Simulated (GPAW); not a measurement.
# Settings that the conductance of a Cu chain with one N atom in line needs

Wanted: a convergence study of zero-bias transport through a Cu chain with one N atom in line, with run times.

Calculated with GPAW 26.7.0; GPAW LCAO, PAW setups; Landauer transmission from Green's functions with principal layers (ASE), zero bias.

Report form: the programs' logs are mostly left out.

### 1. The structure

The cell holds 11 atoms: 10 Cu and 1 N. Cell: a = 9.000 Å, b = 9.000 Å, c = 24.115 Å, α = 90.0°, β = 90.0°, γ = 90.0°. Regions: left lead, 5 atoms (5 Cu); channel, 1 atom (1 N); right lead, 5 atoms (5 Cu). Vacuum lies along a and b. The structure is stacked along c, and the current runs across the ab planes.

As a file:

```cif
data_structure
_symmetry_space_group_name_H-M 'P 1'
_symmetry_Int_Tables_number 1
_cell_length_a 9.0000
_cell_length_b 9.0000
_cell_length_c 24.1148
_cell_angle_alpha 90.000
_cell_angle_beta 90.000
_cell_angle_gamma 90.000
_cell_volume 1953.30
loop_
_atom_site_label
_atom_site_type_symbol
_atom_site_fract_x
_atom_site_fract_y
_atom_site_fract_z
_atom_site_occupancy
Cu1 Cu 0.50000 0.50000 0.04769 1
Cu2 Cu 0.50000 0.50000 0.14307 1
Cu3 Cu 0.50000 0.50000 0.23844 1
Cu4 Cu 0.50000 0.50000 0.33382 1
Cu5 Cu 0.50000 0.50000 0.42920 1
N6 N 0.50000 0.50000 0.50000 1
Cu7 Cu 0.50000 0.50000 0.57080 1
Cu8 Cu 0.50000 0.50000 0.66618 1
Cu9 Cu 0.50000 0.50000 0.76156 1
Cu10 Cu 0.50000 0.50000 0.85693 1
Cu11 Cu 0.50000 0.50000 0.95231 1
```

### 2. Base settings

All settings start at ordinary values; they are then varied in turn, with meshes following the cell where its length changes.

File run.py:

```python
import json
import numpy as np
from ase import Atoms
from ase.transport.calculators import TransportCalculator
from gpaw import GPAW, FermiDirac
from gpaw.lcao.tools import get_lcao_hamiltonian
from scipy.linalg import eigh

# The junction with lead layers at both ends, along the third cell vector
device = Atoms(
    ['Cu', 'Cu', 'Cu', 'Cu', 'Cu', 'N', 'Cu', 'Cu', 'Cu', 'Cu', 'Cu'],
    positions=[
        [4.50000, 4.50000, 1.15000],
        [4.50000, 4.50000, 3.45000],
        [4.50000, 4.50000, 5.75000],
        [4.50000, 4.50000, 8.05000],
        [4.50000, 4.50000, 10.35000],
        [4.50000, 4.50000, 12.05740],
        [4.50000, 4.50000, 13.76480],
        [4.50000, 4.50000, 16.06480],
        [4.50000, 4.50000, 18.36480],
        [4.50000, 4.50000, 20.66480],
        [4.50000, 4.50000, 22.96480]],
    cell=[[9.0, 0.0, 0.0], [0.0, 9.0, 0.0], [0.0, 0.0, 24.1148]],
    pbc=True)

# One principal layer of the lead: the first 3 atoms of the device
lead = Atoms(
    ['Cu', 'Cu', 'Cu'],
    positions=[
        [4.50000, 4.50000, 1.15000],
        [4.50000, 4.50000, 3.45000],
        [4.50000, 4.50000, 5.75000]],
    cell=[[9.0, 0.0, 0.0], [0.0, 9.0, 0.0], [0.0, 0.0, 6.9]],
    pbc=True)

settings = dict(mode='lcao', basis='szp(dzp)', xc='PBE', h=0.18,
                occupations=FermiDirac(0.1), maxiter=250,
                mixer=dict(beta=0.1, nmaxold=8, weight=100.0),
                convergence=dict(density=0.0001))
energies = np.arange(-2, 2 + 1e-9, 0.05)
eta = 0.0001
n1, n2 = 1, 1
# k and -k transmit alike, so half of the mesh across the current serves
mesh = [(i, j) for i in range(n1) for j in range(n2) if (i, j) <= (-i % n1, -j % n2)]
weights = np.array([1 if (i, j) == (-i % n1, -j % n2) else 2 for i, j in mesh]) / (n1 * n2)

# [... helper functions left out ...]
fermi_lead = ground_state(lead, (1, 1, 16), 'lead.txt')
fermi_device = ground_state(device, (1, 1, 3), 'device.txt')
# [... loop over the mesh left out, but for ...]
        # Shift the lead onto the potential of the device's first layer
        shift = ((H[:, 0, 0] - H0[:, 0, 0]) / S0[0, 0]).real.mean()
# [...]
kT = 8.617333e-5 * 300
bias = [0.1, 0.2, 0.5, 1.0, 1.5, 2.0]
# [... integrals and printing left out ...]
```

Launch:

```console
> OMP_NUM_THREADS=1 OPENBLAS_NUM_THREADS=1 python run.py
```

It took 50 s on 1 thread of Arm Neoverse V2, shared host; peak memory 1.1 GiB.

This step gave:

| Property | Result |
| --- | --- |
| conductance | 0.4024 G₀ |
| largest coupling past the next principal layer | 4.61e-5 eV |
| largest misfit of the first principal layer | 0.06725 eV |
| shift that aligns the lead | -0.03358 eV |
| basis functions of the junction | 99 |
| basis functions of a principal layer | 27 |
| transmission at the Fermi level (one spin) | 0.3995 |

One spin. Table of transmission, zone mean by energy, zero at the Fermi level:

```tsv
energy (eV)	transmission, zone mean
-2.000	2.0e-6
-1.800	7.1e-6
-1.600	1.02
-1.400	0.218
-1.200	0.515
-1.000	0.670
-0.800	0.646
-0.600	0.720
-0.400	0.751
-0.200	0.843
0.000	0.400
0.200	0.324
0.400	0.272
0.600	0.235
0.800	0.207
1.000	0.187
1.200	0.172
1.400	0.161
1.600	0.152
1.800	0.146
2.000	0.141
```

Not self-consistent under bias; the bias window is split evenly. The current through one cell, from the zero-bias transmission by bias:

```tsv
bias (V)	current through one cell, from the zero-bias transmission (μA)
0.100	3.13
0.200	6.38
0.500	18.3
1.000	38.3
1.500	56.5
2.000	72.9
```

Couplings past the next layer reach 4.6e-5 eV, small enough to drop; the matrix elements of the cell's first layer differ from the bulk lead's by up to 0.067 eV. That layer keeps its own values in the calculation, and only beyond it is the lead taken as perfect. The Fermi levels of lead and junction count from different zeros of potential, one for each periodic cell; with both set to zero, the small remaining shift is what aligns them. By hand: G = 0.4024 × 77.48 μS = 31.2 μS, a resistance of 32.1 kΩ; at 0.1 V a linear junction would pass 3.12 μA, and the integral over the bias window gives 3.13 μA.

### 3. Varying the k-points along the junction cell: kz = 1

The junction cell repeats along the current in the SCF; more points there keep its states from feeling the period.

run.py: that of step 2 with these lines changed.

```diff
@@ -49,3 +49,3 @@
 fermi_lead = ground_state(lead, (1, 1, 16), 'lead.txt')
-fermi_device = ground_state(device, (1, 1, 3), 'device.txt')
+fermi_device = ground_state(device, (1, 1, 1), 'device.txt')
 # [... loop over the mesh left out, but for ...]
```

Run time: 46 s. Hardware: 1 thread; peak memory 1.1 GiB.

This step gave:

```
conductance                                 : 0.3668 G₀
thermopower                                 : 8.020 μV/K
largest misfit of the first principal layer : 0.1681 eV
shift that aligns the lead                  : -0.1499 eV
transmission at the Fermi level (one spin)  : 0.3658
```

One spin. Transmission, zone mean against energy, zero at the Fermi level:

```tsv
energy (eV)	transmission, zone mean
-2.000	2.0e-4
-1.800	0.00264
-1.650	1.05
-1.600	0.547
-1.400	0.216
-1.200	0.781
-1.000	0.620
-0.800	0.755
-0.700	0.775
-0.600	0.752
-0.400	0.648
-0.200	0.461
0.000	0.366
0.200	0.300
0.400	0.255
0.600	0.224
0.800	0.200
1.000	0.183
1.200	0.169
1.400	0.159
1.600	0.151
1.800	0.145
2.000	0.140
```

Not self-consistent under bias; the bias window is split evenly. Table of current through one cell, from the zero-bias transmission by bias:

```tsv
bias (V)	current through one cell, from the zero-bias transmission (μA)
0.100	2.84
0.200	5.70
0.500	14.5
1.000	31.6
1.500	50.3
2.000	67.7
```

The conductance, 0.367 G₀, lies 8.9 % below that of the base run.

### 4. Varying the k-points along the junction cell: kz = 2

run.py: that of step 3 with these lines changed.

```diff
@@ -49,3 +49,3 @@
 fermi_lead = ground_state(lead, (1, 1, 16), 'lead.txt')
-fermi_device = ground_state(device, (1, 1, 1), 'device.txt')
+fermi_device = ground_state(device, (1, 1, 2), 'device.txt')
 # [... loop over the mesh left out, but for ...]
```

Run time: 41 s. Hardware: 1 thread; peak memory 1.1 GiB.

This step gave:

* conductance: 0.4068 G₀
* largest misfit of the first principal layer: 0.06703 eV
* shift that aligns the lead: -0.01182 eV
* transmission at the Fermi level (one spin): 0.4043

One spin. Table of transmission, zone mean by energy, zero at the Fermi level:

```tsv
energy (eV)	transmission, zone mean
-2.00	3.8e-6
-1.85	2.0e-4
-1.70	0.0120
-1.60	0.741
-1.45	0.244
-1.30	0.213
-1.15	0.612
-1.05	0.700
-0.90	0.640
-0.75	0.643
-0.60	0.706
-0.50	0.751
-0.35	0.770
-0.20	0.770
-0.05	0.428
0.00	0.404
0.05	0.382
0.20	0.327
0.35	0.286
0.50	0.253
0.60	0.236
0.75	0.214
0.90	0.197
1.05	0.183
1.15	0.176
1.30	0.166
1.45	0.159
1.60	0.152
1.70	0.149
1.85	0.144
2.00	0.141
```

Not self-consistent under bias; the bias window is split evenly. Current through one cell, from the zero-bias transmission against bias:

```tsv
bias (V)	current through one cell, from the zero-bias transmission (μA)
0.100	3.16
0.200	6.43
0.500	18.1
1.000	38.3
1.500	56.3
2.000	72.7
```

The conductance, 0.407 G₀, lies 1.1 % above that of the base run.

### 5. K-points along the junction cell: kz = 6

run.py: that of step 4 with these lines changed.

```diff
@@ -49,3 +49,3 @@
 fermi_lead = ground_state(lead, (1, 1, 16), 'lead.txt')
-fermi_device = ground_state(device, (1, 1, 2), 'device.txt')
+fermi_device = ground_state(device, (1, 1, 6), 'device.txt')
 # [... loop over the mesh left out, but for ...]
```

Run time: 59 s. Hardware: 1 thread; peak memory 1.1 GiB.

One spin. Transmission, zone mean against energy, zero at the Fermi level:

```tsv
energy (eV)	transmission, zone mean
-2.00	1.4e-6
-1.90	2.1e-4
-1.80	9.1e-6
-1.70	0.0143
-1.60	1.01
-1.55	0.464
-1.45	0.239
-1.35	0.212
-1.25	0.357
-1.15	0.653
-1.05	0.698
-0.90	0.637
-0.80	0.646
-0.70	0.680
-0.60	0.719
-0.50	0.747
-0.40	0.751
-0.25	0.751
-0.20	0.832
-0.15	0.719
-0.05	0.423
0.00	0.399
0.05	0.378
0.15	0.340
0.25	0.309
0.40	0.272
0.50	0.251
0.60	0.234
0.70	0.220
0.80	0.207
0.90	0.197
1.05	0.183
1.15	0.176
1.25	0.169
1.35	0.163
1.45	0.159
1.55	0.154
1.70	0.149
1.80	0.146
1.90	0.143
2.00	0.141
```

The conductance equals that of the base run to 0.2 %.

### 6. Convergence in the k-points along the junction cell

The runs and the base run on one axis.

This step: convergence of the conductance (GPAW 26.7.0).

The conductance by k-points along the junction cell:

```tsv
k-points along the junction cell	conductance (G₀)
1.00	0.367
2.00	0.407
3.00	0.402
6.00	0.402
```

### 7. Broadening: eta = 1e-06

The broadening keeps the Green's functions finite; too large a value absorbs electrons where channels are open and leaks them where none are.

This step: GPAW LCAO, PAW setups; Landauer transmission from Green's functions with principal layers (ASE), zero bias (GPAW 26.7.0).

run.py: that of step 5 with these lines changed.

```diff
@@ -41,3 +41,3 @@
 energies = np.arange(-2, 2 + 1e-9, 0.05)
-eta = 0.0001
+eta = 1e-06
 n1, n2 = 1, 1
@@ -49,3 +49,3 @@
 fermi_lead = ground_state(lead, (1, 1, 16), 'lead.txt')
-fermi_device = ground_state(device, (1, 1, 6), 'device.txt')
+fermi_device = ground_state(device, (1, 1, 3), 'device.txt')
 # [... loop over the mesh left out, but for ...]
```

Wall time 50 s (1 thread); peak memory 1.1 GiB.

Numbers from this step:

| Property | Result |
| --- | --- |
| conductance | 0.4028 G₀ |
| largest misfit of the first principal layer | 0.06725 eV |
| shift that aligns the lead | -0.03358 eV |
| transmission at the Fermi level (one spin) | 0.3999 |

One spin. The transmission, zone mean by energy, zero at the Fermi level:

energy (eV), transmission, zone mean and a bar:
```
    -2.00       0.00 
    -1.85       0.00 
    -1.70       0.01 
    -1.60       1.03 ##############################
    -1.45       0.24 #######
    -1.30       0.22 ######
    -1.15       0.66 ###################
    -1.05       0.70 ####################
    -0.90       0.64 ###################
    -0.75       0.66 ###################
    -0.60       0.72 #####################
    -0.50       0.75 ######################
    -0.35       0.75 ######################
    -0.20       0.85 #########################
    -0.05       0.42 ############
     0.00       0.40 ############
     0.05       0.38 ###########
     0.20       0.32 #########
     0.35       0.28 ########
     0.50       0.25 #######
     0.60       0.23 #######
     0.75       0.21 ######
     0.90       0.20 ######
     1.05       0.18 #####
     1.15       0.18 #####
     1.30       0.17 #####
     1.45       0.16 #####
     1.60       0.15 ####
     1.70       0.15 ####
     1.85       0.14 ####
     2.00       0.14 ####
```

Not self-consistent under bias; the bias window is split evenly. The current through one cell, from the zero-bias transmission by bias:

```tsv
bias (V)	current through one cell, from the zero-bias transmission (μA)
0.100	3.13
0.200	6.39
0.500	18.3
1.000	38.3
1.500	56.6
2.000	73.1
```

The conductance equals that of the base run to 0.2 %.

### 8. Varying the broadening: eta = 0.001

run.py: that of step 7 with these lines changed.

```diff
@@ -41,3 +41,3 @@
 energies = np.arange(-2, 2 + 1e-9, 0.05)
-eta = 1e-06
+eta = 0.001
 n1, n2 = 1, 1
```

Elapsed: 49 s, on 1 thread; peak memory 1.1 GiB.

Numbers from this step:

```yaml
conductance: 0.3986 G₀
transmission_at_the_fermi_level_one_spin: 0.3961
```

One spin. The transmission, zone mean by energy, zero at the Fermi level:

```tsv
energy (eV)	transmission, zone mean
-2.00	2.1e-6
-1.85	1.7e-4
-1.70	0.0141
-1.60	0.947
-1.45	0.234
-1.30	0.214
-1.15	0.635
-1.05	0.679
-0.90	0.622
-0.75	0.648
-0.60	0.706
-0.50	0.733
-0.35	0.735
-0.20	0.822
-0.05	0.419
0.00	0.396
0.05	0.375
0.20	0.322
0.35	0.281
0.50	0.250
0.60	0.233
0.75	0.212
0.90	0.196
1.05	0.182
1.15	0.175
1.30	0.165
1.45	0.158
1.60	0.152
1.70	0.148
1.85	0.144
2.00	0.140
```

Not self-consistent under bias; the bias window is split evenly. Table of current through one cell, from the zero-bias transmission by bias:

```tsv
bias (V)	current through one cell, from the zero-bias transmission (μA)
0.100	3.10
0.200	6.30
0.500	17.9
1.000	37.5
1.500	55.4
2.000	71.6
```

The conductance, 0.399 G₀, lies 1.0 % below that of the base run.

### 9. Varying the broadening: eta = 0.01

run.py: that of step 8 with these lines changed.

```diff
@@ -41,3 +41,3 @@
 energies = np.arange(-2, 2 + 1e-9, 0.05)
-eta = 0.001
+eta = 0.01
 n1, n2 = 1, 1
```

The job ended after 51 s (1 thread; peak memory 1.1 GiB).

The conductance, 0.364 G₀, lies 9.4 % below that of the base run.

### 10. Varying the broadening: eta = 0.05

run.py: that of step 9 with these lines changed.

```diff
@@ -41,3 +41,3 @@
 energies = np.arange(-2, 2 + 1e-9, 0.05)
-eta = 0.01
+eta = 0.05
 n1, n2 = 1, 1
```

Elapsed: 50 s, on 1 thread; peak memory 1.1 GiB.

The conductance, 0.248 G₀, lies 38 % below that of the base run.

### 11. Convergence in the broadening

This step: convergence of the conductance (GPAW 26.7.0).

Table of conductance by log10 of the broadening in eV:

```tsv
log10 of the broadening in eV	conductance (G₀)
-6.00	0.403
-4.00	0.402
-3.00	0.399
-2.00	0.364
-1.30	0.248
```

### 12. K-points along the lead: lead_nz = 2

The lead's own mesh along the current sets its density and potential; where the lead is aligned to the junction's end layer, a rigid shift drops out.

This step: GPAW LCAO, PAW setups; Landauer transmission from Green's functions with principal layers (ASE), zero bias (GPAW 26.7.0).

run.py: that of step 10 with these lines changed.

```diff
@@ -41,3 +41,3 @@
 energies = np.arange(-2, 2 + 1e-9, 0.05)
-eta = 0.05
+eta = 0.0001
 n1, n2 = 1, 1
@@ -48,3 +48,3 @@
 # [... helper functions left out ...]
-fermi_lead = ground_state(lead, (1, 1, 16), 'lead.txt')
+fermi_lead = ground_state(lead, (1, 1, 2), 'lead.txt')
 fermi_device = ground_state(device, (1, 1, 3), 'device.txt')
```

It took 48 s on 1 thread; peak memory 1.1 GiB.

This step gave:

```
conductance                                    : 0.4508 G₀
largest coupling past the next principal layer : 4.63e-5 eV
largest misfit of the first principal layer    : 0.4582 eV
shift that aligns the lead                     : 0.5150 eV
transmission at the Fermi level (one spin)     : 0.4041
```

One spin. Table of transmission, zone mean by energy, zero at the Fermi level:

```tsv
energy (eV)	transmission, zone mean
-2.000	1.7e-6
-1.800	5.7e-6
-1.600	0.984
-1.400	0.141
-1.200	0.263
-1.000	1.14
-0.800	0.458
-0.600	0.600
-0.400	1.13
-0.350	1.31
-0.200	0.528
0.000	0.404
0.050	0.580
0.200	0.323
0.400	0.272
0.600	0.235
0.800	0.207
1.000	0.188
1.200	0.173
1.400	0.162
1.600	0.153
1.800	0.146
2.000	0.140
```

Not self-consistent under bias; the bias window is split evenly. Table of current through one cell, from the zero-bias transmission by bias:

```tsv
bias (V)	current through one cell, from the zero-bias transmission (μA)
0.100	3.51
0.200	6.96
0.500	17.3
1.000	41.6
1.500	56.9
2.000	75.2
```

The conductance, 0.451 G₀, lies 12 % above that of the base run. The first layer now differs from the lead by 0.46 eV after a shift of 0.51 eV, a far poorer match of lead and junction than at the start, whatever the conductance shows.

### 13. K-points along the lead: lead_nz = 4

run.py: that of step 12 with these lines changed.

```diff
@@ -48,3 +48,3 @@
 # [... helper functions left out ...]
-fermi_lead = ground_state(lead, (1, 1, 2), 'lead.txt')
+fermi_lead = ground_state(lead, (1, 1, 4), 'lead.txt')
 fermi_device = ground_state(device, (1, 1, 3), 'device.txt')
```

The job ended after 49 s (1 thread; peak memory 1.1 GiB).

This step gave:

```
conductance                                    : 0.4021 G₀
largest coupling past the next principal layer : 4.62e-5 eV
largest misfit of the first principal layer    : 0.07958 eV
shift that aligns the lead                     : 0.07179 eV
transmission at the Fermi level (one spin)     : 0.3987
```

One spin. The transmission, zone mean by energy, zero at the Fermi level:

```tsv
energy (eV)	transmission, zone mean
-2.000	2.0e-6
-1.800	6.9e-6
-1.600	0.996
-1.400	0.269
-1.200	0.506
-1.000	0.748
-0.800	0.603
-0.600	0.687
-0.400	0.835
-0.350	0.847
-0.200	0.632
0.000	0.399
0.200	0.324
0.400	0.272
0.600	0.235
0.800	0.208
1.000	0.188
1.200	0.172
1.400	0.161
1.600	0.152
1.800	0.146
2.000	0.141
```

Not self-consistent under bias; the bias window is split evenly. The current through one cell, from the zero-bias transmission by bias:

```tsv
bias (V)	current through one cell, from the zero-bias transmission (μA)
0.100	3.13
0.200	6.32
0.500	17.1
1.000	38.1
1.500	55.6
2.000	72.2
```

The conductance equals that of the base run to 0.2 %.

### 14. K-points along the lead: lead_nz = 8

run.py: that of step 13 with these lines changed.

```diff
@@ -48,3 +48,3 @@
 # [... helper functions left out ...]
-fermi_lead = ground_state(lead, (1, 1, 4), 'lead.txt')
+fermi_lead = ground_state(lead, (1, 1, 8), 'lead.txt')
 fermi_device = ground_state(device, (1, 1, 3), 'device.txt')
```

The job ended after 50 s (1 thread; peak memory 1.1 GiB).

One spin. The transmission, zone mean by energy, zero at the Fermi level:

```tsv
energy (eV)	transmission, zone mean
-2.000	2.0e-6
-1.800	7.2e-6
-1.600	1.03
-1.400	0.211
-1.200	0.517
-1.000	0.657
-0.800	0.654
-0.600	0.727
-0.400	0.738
-0.200	0.955
0.000	0.400
0.200	0.324
0.400	0.272
0.600	0.235
0.800	0.207
1.000	0.187
1.200	0.172
1.400	0.161
1.600	0.152
1.800	0.146
2.000	0.141
```

The conductance, 0.401 G₀, lies 0.3 % below that of the base run.

### 15. Varying the k-points along the lead: lead_nz = 30

run.py: that of step 14 with these lines changed.

```diff
@@ -48,3 +48,3 @@
 # [... helper functions left out ...]
-fermi_lead = ground_state(lead, (1, 1, 8), 'lead.txt')
+fermi_lead = ground_state(lead, (1, 1, 30), 'lead.txt')
 fermi_device = ground_state(device, (1, 1, 3), 'device.txt')
```

Run time: 52 s. Hardware: 1 thread; peak memory 1.1 GiB.

One spin. Transmission, zone mean against energy, zero at the Fermi level:

```tsv
energy (eV)	transmission, zone mean
-2.00	2.0e-6
-1.90	2.2e-4
-1.80	7.1e-6
-1.70	0.0146
-1.60	1.02
-1.55	0.462
-1.45	0.239
-1.35	0.212
-1.25	0.339
-1.15	0.654
-1.05	0.698
-0.90	0.637
-0.80	0.645
-0.70	0.680
-0.60	0.720
-0.50	0.748
-0.40	0.752
-0.25	0.759
-0.20	0.837
-0.15	0.709
-0.05	0.423
0.00	0.400
0.05	0.378
0.15	0.340
0.25	0.309
0.40	0.272
0.50	0.252
0.60	0.235
0.70	0.220
0.80	0.207
0.90	0.197
1.05	0.183
1.15	0.176
1.25	0.169
1.35	0.164
1.45	0.159
1.55	0.154
1.70	0.149
1.80	0.146
1.90	0.143
2.00	0.141
```

The conductance equals that of the base run to 0.2 %.

### 16. Convergence in the k-points along the lead

This step: convergence of the conductance (GPAW 26.7.0).

The conductance by k-points along the lead:

```tsv
k-points along the lead	conductance (G₀)
2.0	0.451
4.0	0.402
8.0	0.401
16.0	0.402
30.0	0.402
```

[end of part 1 of 2]

[Logs are printed without paths, hosts, clocks, repeated set-up lines and the standing remarks that a program may print on its own settings, such as how far it seeks lower states.]

[Hosts, paths, dates, database ids (printed as entryN), source tags and the programs' standing remarks are cut or masked in the printed files.]
